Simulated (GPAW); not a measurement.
# Magnetic state of 1 ML Co on Os(0001), fcc site, 3 substrate layers from several starts, part 2 of 2

Wanted: the moments of 1 ML Co on Os(0001), fcc site, 3 substrate layers and the energy of each order that was tried.

GPAW 26.7.0; PBE; plane waves with GPAW's PAW setups, scalar-relativistic.

So far. Step 2 (Run 1 (ferro +)): After 24 cycles the largest moment stands at 1.77 μB.

### 3. Start 2: antiferro q=(0,1/2,0) +-

Reversing part of the moments tests the sign of the couplings between them.

The cell is doubled to 8 atoms to hold this order. Its mesh is chosen so that both cells sample the same points.

order2.py reads:

```python
import json
import numpy as np
from ase import Atoms
from ase.parallel import paropen, parprint
from gpaw import GPAW

atoms = Atoms(['Os', 'Os', 'Os', 'Os', 'Os', 'Os', 'Co', 'Co'],
    cell=[[2.7341, 0.0, 0.0],
         [-2.7341, 4.7356, 0.0],
         [0.0, 0.0, 20.407087]],
    scaled_positions=[[0.0, 0.0, 0.343018],
         [0.0, 0.5, 0.343018],
         [0.666667, 0.1666665, 0.448856],
         [0.666667, 0.6666665, 0.448856],
         [0.0, 0.0, 0.554695],
         [0.0, 0.5, 0.554695],
         [0.333333, 0.3333335, 0.656982],
         [0.333333, 0.8333335, 0.656982]],
    pbc=True,
    magmoms=[0.0, 0.0, 0.0, 0.0, 0.0, 0.0, 2.0, -2.0])
atoms.calc = GPAW(mode={'name': 'pw', 'ecut': 500},
    xc='PBE',
    kpts={'size': (14, 7, 1), 'gamma': True},
    occupations={'name': 'fermi-dirac', 'width': 0.05},
    convergence={'density': 1e-05, 'energy': 1e-05},
    maxiter=250,
    symmetry={'tolerance': 1e-4},
    txt='order2.txt')
e = atoms.get_potential_energy(force_consistent=True)
res = {'free_energy': e, 'energy_sigma0': atoms.get_potential_energy(), 'fermi_energy': atoms.calc.get_fermi_level()}
res['moments'] = atoms.get_magnetic_moments().tolist()
res['total'] = atoms.get_magnetic_moment()
parprint('site moments (muB):', np.round(res['moments'], 3))
parprint(f"total moment: {res['total']:.3f} muB")
parprint(f'free energy: {e:.6f} eV')
atoms.calc.write('order2.gpw')
with paropen('results.json', 'w') as f:
    json.dump(res, f)
```

On the command line:

```
> OMP_NUM_THREADS=1 mpirun -n 4 gpaw python order2.py > order2.log
```

Numbers of over 12 decimals in the logs are rounded to 6 here.

Output:

```text
site moments (muB): [ 1.000e-03 -1.000e-03  3.000e-03 -3.000e-03 -3.000e-03  3.000e-03
  1.562e+00 -1.562e+00]
total moment: 0.000 muB
free energy: -78.272104 eV

--- order2.txt ---
Input parameters:
  mode=PW(ecut=500),
  convergence={'density': 1e-05, 'energy': 1e-05},
  kpts=MonkhorstPack(size=(14, 7, 1), gamma=True),
  maxiter=250,
  occupations=Occupations(name='fermi-dirac', width=0.05),
  symmetry=Symmetry(tolerance=0.0001),
  xc=XC(name='PBE')

Diagonalizing LCAO Hamiltonian
Converting LCAO to pw mode

          Co
            Co

         Os

           Os
             Os
               Os

         Os
           Os

Atoms  # Å, Bohr magnetons
|   | symbol |         x |        y |         z |    initial magnetic moments |
|---|--------|-----------|----------|-----------|-----------------------------|
| 0 |     Os |  0.000000 | 0.000000 |  6.999998 | ( 0.0000,  0.0000,  0.0000) |
| 1 |     Os | -1.367050 | 2.367800 |  6.999998 | ( 0.0000,  0.0000,  0.0000) |
| 2 |     Os |  1.367051 | 0.789266 |  9.159843 | ( 0.0000,  0.0000,  0.0000) |
| 3 |     Os |  0.000001 | 3.157066 |  9.159843 | ( 0.0000,  0.0000,  0.0000) |
| 4 |     Os |  0.000000 | 0.000000 | 11.319709 | ( 0.0000,  0.0000,  0.0000) |
| 5 |     Os | -1.367050 | 2.367800 | 11.319709 | ( 0.0000,  0.0000,  0.0000) |
| 6 |     Co | -0.000001 | 1.578534 | 13.407089 | ( 0.0000,  0.0000,  2.0000) |
| 7 |     Co | -1.367051 | 3.946334 | 13.407089 | ( 0.0000,  0.0000, -2.0000) |

Unit cell  # Å
| periodic |         x |        y |         z |   lengths |     angles |
|----------|-----------|----------|-----------|-----------|------------|
|      yes |  2.734100 | 0.000000 |  0.000000 |  2.734100 |  90.000000 |
|      yes | -2.734100 | 4.735600 |  0.000000 |  5.468200 |  90.000000 |
|      yes |  0.000000 | 0.000000 | 20.407087 | 20.407087 | 120.000001 |

Number of symmetries: 1

BZ-sampling:
  Number of BZ points: 98
  Number of IBZ points: 50

  Monkhorst-Pack size: [14, 7, 1]
  Monkhorst-Pack shift: [0.035714, 0.0, 0.0]

Plane wave coefficients: 6770
Cutoff: 500.0 eV

Spin-components: 2 (collinear spins)
Bands:           66
Projectors:      48
Spin-degeneracy: 1
Datatype:        complex128

Parallelization:
  kpt:    4
  domain: 1
  band:   1

Density:
  Valence electrons: 102.0
  Components: 2
  Grid points: [ 15  30 108]
  Charge: 0.0  # |e|

Potential:
  Grid points: [ 15  30 108]

[... setups left out ...]
Reference energy: -2889349.162043  # eV

eigensolver:
  PPCG
  Converge bands: occupied
  niter=2

density mixing:
  MSR1-Mixer
  Pratt-step length: 0.05
  Maximum mixing coefficient: 0.75
  Old densities: 10
  SVD Regularization: 0.005
  Good broyden scale: 1.0
  Trust region scale: 1.0
  Backstep threshold: 4.0
  History deletion threshold: 6.0
  Fourier metric: weight=20.0, sigma=0.015

occupation numbers:
  Fermi-Dirac:
    width: 0.0500  # eV

poisson solver:
  ecut: 4000.0  # eV

xc functional:
  name: PBE with 2 nearest neighbor stencil

convergence criteria:
- Maximum integral of absolute [dens]ity change: 1e-05 electrons / valence electron
- Maximum [total energy] change in last 3 cyles: 1e-05 eV / valence electron
- Maximum integral of absolute [eigenst]ate change: 4e-08 eV^2 / valence electron
maximum number of iterations: 250

SCF iterations
|iter     |      energy | eigst |  dens |  magmom |
|---------|-------------|-------|-------|---------|
|iter:   1|       0s |  -83.730929 | +0.55 |       |  +0.0000|
|iter:   2|      24s | -118.575461 | -0.03 | -0.86 |  -0.0000|
|iter:   3|      49s |  -79.754881 | -0.49 | -0.59 |  +0.0000|
|iter:   4|      73s |  -79.188409 | -1.46 | -1.16 |  +0.0000|
|iter:   5|      98s |  -78.902588 | -1.74 | -1.25 |  +0.0000|
|iter:   6|     121s |  -78.487751 | -1.74 | -1.33 |  +0.0000|
|iter:   7|     143s |  -78.286022 | -1.71 | -1.42 |  +0.0000|
|iter:   8|     165s |  -78.182552 | -2.00 | -1.50 |  +0.0000|
|iter:   9|     188s |  -78.121564 | -2.19 | -1.62 |  -0.0000|
|iter:  10|     211s |  -78.131201 | -2.33 | -1.79 |  +0.0000|
[... 11 iterations left out ...]
|iter:  22|     489s |  -78.231103c| -6.20 | -4.01 |  +0.0000|
|iter:  23|     511s |  -78.231081c| -6.52 | -4.04 |  +0.0000|
|iter:  24|     533s |  -78.231095c| -6.82 | -4.16 |  +0.0000|
|iter:  25|     555s |  -78.231090c| -6.99 | -4.27 |  +0.0000|
|iter:  26|     577s |  -78.231092c| -7.43c| -4.69 |  +0.0000|
|iter:  27|     600s |  -78.231095c| -7.67c| -4.60 |  +0.0000|
|iter:  28|     622s |  -78.231092c| -7.54c| -4.94 |  +0.0000|
|iter:  29|     645s |  -78.231083c| -7.80c| -4.86 |  +0.0000|
|iter:  30|     655s |  -78.231095c| -7.85c| -4.38 |  +0.0000|
|iter:  31|     666s |  -78.231095c| -7.96c| -5.21c|  +0.0000|

Converged in 31 steps
Energy contributions relative to reference atoms: (reference = -2889349.162043)

Energy contributions:
  Kinetic:           2.319394
  Coulomb:          -9.266899
  Zero:             -0.975834
  External:          0.000000
  Xc:              -70.266746
  Entropy:          -0.082020
  Spinorbit:         0.000000
  ----------------------------
  Free energy:     -78.272104
  Extrapolated:    -78.231095

dipole moment: (-16.199559, -35.731331, 0.103916)  # |e|*Ang

Total magnetic moment: (0.000000, 0.000000, 0.000009)

Local magnetic moments
|        x |        y |         z |
|----------|----------|-----------|
| 0.000000 | 0.000000 |  0.001422 |  # Os   0
| 0.000000 | 0.000000 | -0.001421 |  # Os   1
| 0.000000 | 0.000000 |  0.003046 |  # Os   2
| 0.000000 | 0.000000 | -0.003046 |  # Os   3
| 0.000000 | 0.000000 | -0.003387 |  # Os   4
| 0.000000 | 0.000000 |  0.003388 |  # Os   5
| 0.000000 | 0.000000 |  1.562206 |  # Co   6
| 0.000000 | 0.000000 | -1.562198 |  # Co   7

Fermi level: 2.982
Eigenvalues  # (at kpt = [0.000, 0.000, 0.000])
| band index |      eig [eV] | occ [0-1] |      eig [eV] | occ [0-1] |
|------------|---------------|-----------|---------------|-----------|
|          0 |       -43.637 |     1.000 |       -43.637 |     1.000 |
|        ... |               |           |               |           |
|         42 |         1.385 |     1.000 |         1.385 |     1.000 |
|         43 |         1.618 |     1.000 |         1.618 |     1.000 |
|         44 |         1.934 |     1.000 |         1.934 |     1.000 |
|         45 |         2.293 |     1.000 |         2.293 |     1.000 |
|         46 |         2.384 |     1.000 |         2.384 |     1.000 |
|         47 |         2.495 |     1.000 |         2.495 |     1.000 |
|         48 |         2.519 |     1.000 |         2.519 |     1.000 |
|         49 |         2.556 |     1.000 |         2.556 |     1.000 |
|         50 |         2.991 |     0.453 |         2.991 |     0.453 |
|         51 |         3.096 |     0.093 |         3.095 |     0.093 |
|         52 |         3.339 |     0.001 |         3.339 |     0.001 |
|         53 |         3.412 |     0.000 |         3.412 |     0.000 |
|         54 |         3.477 |     0.000 |         3.477 |     0.000 |
|         55 |         4.023 |     0.000 |         4.023 |     0.000 |
|         56 |         4.056 |     0.000 |         4.056 |     0.000 |
|         57 |         4.680 |     0.000 |         4.680 |     0.000 |
|        ... |               |           |               |           |
|         65 |         7.160 |     0.000 |         7.160 |     0.000 |

No gap
No difference between direct/indirect transitions
```

It took 12 min on 4 MPI ranks of Arm Neoverse V1, shared host; peak memory 2 GiB; 47 min of CPU time.

Spin moment in the augmentation sphere by atom:

| atom | spin moment in the augmentation sphere (μB) |
| --- | --- |
| Os1 | 0.00 |
| Os2 | 0.00 |
| Os3 | 0.00 |
| Os4 | 0.00 |
| Os5 | 0.00 |
| Os6 | 0.00 |
| Co7 | 1.56 |
| Co8 | -1.56 |

Read from the output:

```
magnetization : 0 μB
final state   : antiferromagnetic
```

It lies 110 meV a seeded atom over the first start, and its largest moment is 1.56 μB against 1.77 μB.

### 4. Order 3, typed as no spin polarisation

This run holds no moments, which gives a state to set the others against.

nospin.py reads:

```python
import json
import numpy as np
from ase import Atoms
from ase.parallel import paropen, parprint
from gpaw import GPAW

atoms = Atoms(['Os', 'Os', 'Os', 'Co'],
    cell=[[2.7341, 0.0, 0.0],
         [-1.36705, 2.3678, 0.0],
         [0.0, 0.0, 20.407087]],
    scaled_positions=[[0.0, 0.0, 0.343018],
         [0.666667, 0.333333, 0.448856],
         [0.0, 0.0, 0.554695],
         [0.333333, 0.666667, 0.656982]],
    pbc=True)
atoms.calc = GPAW(mode={'name': 'pw', 'ecut': 500},
    xc='PBE',
    kpts={'size': (14, 14, 1), 'gamma': True},
    occupations={'name': 'fermi-dirac', 'width': 0.05},
    convergence={'density': 1e-05, 'energy': 1e-05},
    maxiter=250,
    symmetry={'tolerance': 1e-4},
    txt='nospin.txt')
e = atoms.get_potential_energy(force_consistent=True)
res = {'free_energy': e, 'energy_sigma0': atoms.get_potential_energy(), 'fermi_energy': atoms.calc.get_fermi_level()}
parprint(f'free energy: {e:.6f} eV')
atoms.calc.write('nospin.gpw')
with paropen('results.json', 'w') as f:
    json.dump(res, f)
```

On the command line:

```
> OMP_NUM_THREADS=1 mpirun -n 4 gpaw python nospin.py > nospin.log
```

Output:

```text
free energy: -38.991789 eV

--- nospin.txt ---
Input parameters:
  mode=PW(ecut=500),
  convergence={'density': 1e-05, 'energy': 1e-05},
  kpts=MonkhorstPack(size=(14, 14, 1), gamma=True),
  maxiter=250,
  occupations=Occupations(name='fermi-dirac', width=0.05),
  symmetry=Symmetry(tolerance=0.0001),
  xc=XC(name='PBE')

Diagonalizing LCAO Hamiltonian
Converting LCAO to pw mode

        Co

       Os

           Os

[...]
|          0 |       -43.576 |     2.000 |
|        ... |               |           |
|         21 |         1.515 |     2.000 |
|         22 |         1.644 |     2.000 |
|         23 |         1.644 |     2.000 |
|         24 |         2.492 |     1.999 |
[...]
|         31 |         3.971 |     0.000 |
|         32 |         4.638 |     0.000 |
|         33 |         4.638 |     0.000 |
|         34 |         7.614 |     0.000 |

No gap
No difference between direct/indirect transitions

[key lines of the parts left out:]
Free energy:     -38.991789
Converged in 21 steps
dipole moment: (-8.083680, -17.875642, 0.041895)  # |e|*Ang
Fermi level: 2.879
```

The job ended after 30 s (4 MPI ranks; peak memory 0.84 GiB).

This step gave:

```
final state : non-magnetic (no spin polarisation)
```

It lies 254 meV a seeded atom over the first start.

### 5. The states side by side

These are free energies at a smearing of 0.05 eV, so its entropy term is in the differences. They are divided by the number of seeded atoms, so that cells of unlike size compare. Wavevectors q in the names are fractions of the reciprocal vectors of the first run's cell.

Orders:

| start | final state | typed order kept | energy over the lowest (meV a seeded atom) | largest site moment (μB) | net moment (μB a primitive cell) | mesh matched | CPU time (s) |
| --- | --- | --- | --- | --- | --- | --- | --- |
| ferro + | ferromagnetic | yes | 0 | 1.765 | 1.82 | yes | 271.4 |
| antiferro q=(0,1/2,0) +- | antiferromagnetic | yes | 110 | 1.562 | 0 | yes | 2814 |
| no spin polarisation | non-magnetic | - | 254.2 | 0 | 0 | yes | 120 |

### 6. Summary of results

```yaml
lowest_state_found: ferromagnetic (typed ferro +)
largest_site_moment: 1.77 μB
next_state: antiferromagnetic, 110 meV a seeded atom higher
energy_gained_by_spin_polarisation: 254 meV a seeded atom
```

**Reading.** The lowest state found is ferromagnetic, reached from the start ferro +, with moments up to 1.77 μB. The next state costs 110 meV a seeded atom. This is the lowest of 3 finished starts, no proof of the ground state.

[Logs and program files are shortened in this print: banners, set-up blocks, solver, clock and traceback lines can be left out without a mark of their own.]

[Logs are printed without paths, hosts, clocks, repeated set-up lines and the standing remarks that a program may print on its own settings, such as how far it seeks lower states.]

[Hosts, paths, dates, database ids (printed as entryN), source tags and the programs' standing remarks are cut or masked in the printed files.]

[Where a cell is said to come from a database of computed structures, the database is the Materials Project.]
